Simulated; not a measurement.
# I(V) of Au(111) + 2 layers Pd(111) / 5.0 Å vacuum / Au(111), part 2 of 2

What do a few layers of another metal do to the tunnel current? Case: Au(111) + 2 layers Pd(111) / 5.0 Å vacuum / Au(111).

unnamed code; plane-wave DFT, PBE, PAW files; density and current solved under bias between two reservoirs (Landauer), atoms on ideal sites; PAW set soft_1.

So far: Set-up; The bias sweep.

### Step 2. The bias sweep (continued)

Valence density in the ca plane at fractional y = 1.000, with atoms of Au and Pd within 0.2 Å of it. It is the smooth field of the valence electrons, not physical close to the nuclei.

Values in e/Å³, 5 rows by 16 columns, each cell a mean:
```
 0  0  0  1  7  3  0  0  0  0  2  8  0  0  0  0
 1  0  1  0  1  0  1  1  0  1  0  1  0  0  0  0
 1  0  1  0  0  0  1  1  1  1  0  0  0  0  0  0
 0  0  1  0  2  1  0  0  0  0  1  2  0  0  0  0
 0  0  0  1 10  3  0  0  0  0  3 11  1  0  0  0
```
Columns run along c (16.0 Å, from fractional 0.34 to 0.56 of the cell), rows up along a (2.9 Å). Atoms in or near the plane, at fractional coordinates: Au at (0.40, 0.00), Pd at (0.49, 0.00).

Electrostatic potential energy in the ca plane at fractional y = 1.000, with atoms of Au and Pd within 0.2 Å of it. With pseudopotentials it is smooth inside the atoms' cores, unlike the true potential.

Ten even steps from '0' (-34 eV) to '9' (20 eV), each cell a mean:
```
99999999985100158999999999997200069999999999
88999888997411479988899988898521489999999998
67898667898766889866789876789877899999999997
46887545899988999754588865689999999999999986
57888646899888899865689865689988999999999987
78998777898644689877889988898744689999999998
89999989986200269998999999997300279999999999
99999999985000058999999999996100058999999999
```
Columns run along c (16.0 Å, from fractional 0.34 to 0.56 of the cell; values clipped at the 3rd and 97th percentile), rows up along a (2.9 Å). Atoms in or near the plane, at fractional coordinates: Au at (0.40, 0.00), Pd at (0.49, 0.00).

The biased cycles converged, and the potential of a lead differs from one period to the next by at most 52 meV, more than the few hundredths of an eV wanted.

By hand: at 1 V the transmission averages 0.0495 per spin between −V/2 and V/2, so I ≈ G0 T V = 7.748×10⁻⁵ S × 0.0495 × 1 V = 3.8e-6 A, against 3.8e-6 A from the program's sum.

### Step 3. Slope of the curve

This step: plane-wave DFT, PBE, PAW files; density and current solved under bias between two reservoirs (Landauer), differences of the sweep; PAW set soft_1.

Table of dI/dV by differences by bias:

| bias (V) | dI/dV by differences (G0 a cell) |
| --- | --- |
| -0.750 | 0.0272 |
| -0.250 | 0.0351 |
| 0.250 | 0.0646 |
| 0.750 | 0.0330 |

Rectification, by row:

| \|V\| (V) | I(+V) / \|I(-V)\| |
| --- | --- |
| 0.5 | 1.839 |
| 1 | 1.566 |

### Step 4. The same junction, with changed settings

A repeat with a deliberate mistake in the input, to see how the program answers it.

This step: plane-wave DFT, PBE, PAW files; density and current solved under bias between two reservoirs (Landauer), atoms on ideal sites; changed: magnetization = null, crystal.atoms[0].spin = 2.0.

Input file input.yaml:

```yaml
crystal:
  lattice:
    - [2.8837582304, 0.0, 0.0]
    - [-1.4418791152, 2.4974078859, 0.0]
    - [0.0, 0.0, 70.3334002889]
  atoms:
    - { symbol: Au, position: [0.0, 0.0, 0.0995259716], spin: 2.0 }
    - { symbol: Au, position: [0.3333333333, 0.6666666667, 0.1330033625] }
    - { symbol: Au, position: [0.6666666667, 0.3333333333, 0.1664807534] }
    - { symbol: Au, position: [0.0, 0.0, 0.1999581443] }
    - { symbol: Au, position: [0.3333333333, 0.6666666667, 0.2334355352] }
    - { symbol: Au, position: [0.6666666667, 0.3333333333, 0.2669129261] }
    - { symbol: Au, position: [0.0, 0.0, 0.300390317] }
    - { symbol: Au, position: [0.3333333333, 0.6666666667, 0.333867708] }
    - { symbol: Au, position: [0.6666666667, 0.3333333333, 0.3673450989] }
    - { symbol: Au, position: [0.0, 0.0, 0.4008224898] }
    - { symbol: Au, position: [0.3333333333, 0.6666666667, 0.4342998807] }
    - { symbol: Pd, position: [0.6666666667, 0.3333333333, 0.4655624306] }
    - { symbol: Pd, position: [0.0, 0.0, 0.4946101396] }
    - { symbol: Au, position: [0.6666666667, 0.3333333333, 0.5657001193] }
    - { symbol: Au, position: [0.0, 0.0, 0.5991775102] }
    - { symbol: Au, position: [0.3333333333, 0.6666666667, 0.6326549011] }
    - { symbol: Au, position: [0.6666666667, 0.3333333333, 0.666132292] }
    - { symbol: Au, position: [0.0, 0.0, 0.699609683] }
    - { symbol: Au, position: [0.3333333333, 0.6666666667, 0.7330870739] }
    - { symbol: Au, position: [0.6666666667, 0.3333333333, 0.7665644648] }
    - { symbol: Au, position: [0.0, 0.0, 0.8000418557] }
    - { symbol: Au, position: [0.3333333333, 0.6666666667, 0.8335192466] }
    - { symbol: Au, position: [0.6666666667, 0.3333333333, 0.8669966375] }
    - { symbol: Au, position: [0.0, 0.0, 0.9004740284] }
kpoints:
  mp_grid: { grid: [8, 8, 1] }
hamiltonian:
  xc: pbe
  pseudopotentials: { kind: paw, paw: { folder: soft_1 } }
scf:
  occupations: { method: fermi_dirac, width: 0.1 }
  max_iter: 80
output:
  current_voltage:
    leads: [[4, 5], [17, 18]]
    bias: [0.5, -0.5, 1.0, -1.0]
    kmesh: [18, 18]
    de: 0.036
    electrode_ends: [12, 13]
  write_potential: true
  write_density: true
  volumetric_format: npy
```

Run with:

```sh
dft run input.yaml --threads 4 --pin off --max-ram 15360MiB --backend cpu --events-out ev --progress --plain --runs-dir out
```

Numbers of over 12 decimals in the logs are rounded to 6 here.

The program printed:

```text
Error: inconsistent input (magnetization.spin_polarized): false but per-atom `spin:`, `per_species`, `initial_magnetization`, `magnetic_field`, or `spin_locking` is set
```

Run time: 0.03 s. Hardware: 4 threads of Arm Neoverse V1, shared host; peak memory 0.031 GiB.

The input was rejected at the start.

The program's message: “Error: inconsistent input (magnetization.spin_polarized): false but per-atom `spin:`, `per_species`, `initial_magnetization`, `magnetic_field`, or `spin_locking` is set”

The change that led to it: magnetization = null and crystal.atoms[0].spin = 2.0.

### Step 5. Outcome

```json
{"conductance at 0 V": "4.1e13 S/m²", "current density at -1 V": "-3.35e13 A/m²", "current density at -0.5 V": "-1.89e13 A/m²", "current density at 0.5 V": "3.47e13 A/m²", "current density at 1 V": "5.25e13 A/m²", "voltage drop at 1 V": "0.948 V"}
```

The junction passes 5.3e13 A/m² at 1 V and has a conductance of 4.1e13 S/m² at 0 V. With 0.038 G0 per surface cell the junction is in the tunnelling regime. 94.8 % of the bias falls between the cuts in the two leads at 1 V, the rest at the reservoirs. From 0.5 to 1 V in size, I/V changes by a factor of 0.76 on the positive branch (sublinear) and 0.89 on the negative one (near linear). The conductance at 0 V is 0.59 times I/V at 0.5 V: the 0 V transmission averaged over ±0.25 eV is 0.041; the step from there to 0.065 is the change of the transmission under bias. At ±1 V the current is 1.6 times larger when the lower lead has the higher Fermi level, and the half mesh gives the same sense (1.6). The leads' potential fails to repeat by up to 52 meV, more than the few hundredths of an eV wanted. On every other k-point the current differs by up to 17 % (at -0.5 V), so the mesh isn't converged. Spin-orbit coupling is left out, which matters for Au. Pd(111) is stretched by 4.8 % in plane to fit Au(111), at its own atomic volume.

[Logs are printed without paths, hosts, clocks, repeated set-up lines and the standing remarks that a program may print on its own settings, such as how far it seeks lower states.]

[Hosts, paths, dates, database ids (printed as entryN), source tags and the programs' standing remarks are cut or masked in the printed files.]
